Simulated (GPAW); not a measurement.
## Ga chain with an S atom bridging one bond: current against bias, fitted and tested on a withheld row

System: Ga chain with an S atom bridging one bond, 12 Ga and 1 S in the cell. Cell as run: a = 9.000, b = 9.000, c = 30.800 Å, angles 90.0, 90.0, 90.0°, 13 atoms. From the study “Geometry or basis: what sets the conductance of a Ga chain with an S atom bridging one bond”.

Method: GPAW LCAO, PAW setups; relaxation of the junction within the symmetry of its start, lead ends held; GPAW LCAO, PAW setups; Landauer transmission from Green's functions with principal layers (ASE), zero bias (GPAW 26.7.0). Settings shared by all rows: DZP basis, PBE, grid spacing 0.2 Å, smearing width 0.1 eV, energies (-2, 2, 0.025) eV, broadening 0.0001 eV, 1×1×3 SCF mesh, 15 k-points along the leads, period 7.65 Å, temperature 300 K. The leads kept an estimated spacing and the cell its length, so the junction may be under some tension or compression. The geometry comes from the orbital basis, which tends to overbind, and kept the symmetry of the start, so a structure of lower symmetry may lie lower. The currents use the zero-bias T(E) throughout, which holds only while the bias is small against the distance to the nearest feature.

Current through one cell, from the zero-bias transmission. not self-consistent under bias; the bias window is split evenly.

Computed values, one withheld:

| bias (V) | current (μA) |
| --- | --- |
| 0.1 | 3.85 |
| 0.2 | 7.61 |
| 0.5 | 17.93 |
| 1 | ? |
| 1.5 | 50.87 |
| 2 | 69.39 |

Q: What current should the row at bias = 1 V hold? Fit a suitable law to the other rows.

**Law.** With a transmission fixed at zero bias and a window split evenly, the current is odd in the bias: the first term is the conductance and the next ones follow the change of the transmission across the window. In symbols, I = c1 V + c3 V³ + c5 V⁵, with current in μA.

**Fit.** Least squares on 5 rows gives c1 = 36.7353, c3 = -2.2196 and c5 = 0.42747.

| bias (V) | computed | fit | computed − fit |
| --- | --- | --- | --- |
| 0.1 | 3.85 | 3.671 | 0.179 |
| 0.2 | 7.61 | 7.329 | 0.281 |
| 0.5 | 17.93 | 18.104 | -0.174 |
| 1.5 | 50.87 | 50.858 | 0.012 |
| 2 | 69.39 | 69.393 | -0.003 |

In this fit the linear term is a conductance of 0.474 G₀ (G₀ = 77.48 μS).

**Prediction.** At bias = 1 V the law predicts 34.943 μA. The computed value is 34.14 μA, 0.803 below the prediction (2.3 % of it). The row lies between fitted rows, so this is an interpolation. The miss is 4.8 times the rms residual of the fit, 0.168.

The run (GPAW, transmission, PBE, LCAO, Ga12S, 13 atoms, k-mesh 1×1×3, basis dzp, transverse mesh 1×1) took 50 s on 1 thread of Arm Neoverse V1, shared host.

[Hosts, paths, dates, database ids (printed as entryN), source tags and the programs' standing remarks are cut or masked in the printed files.]
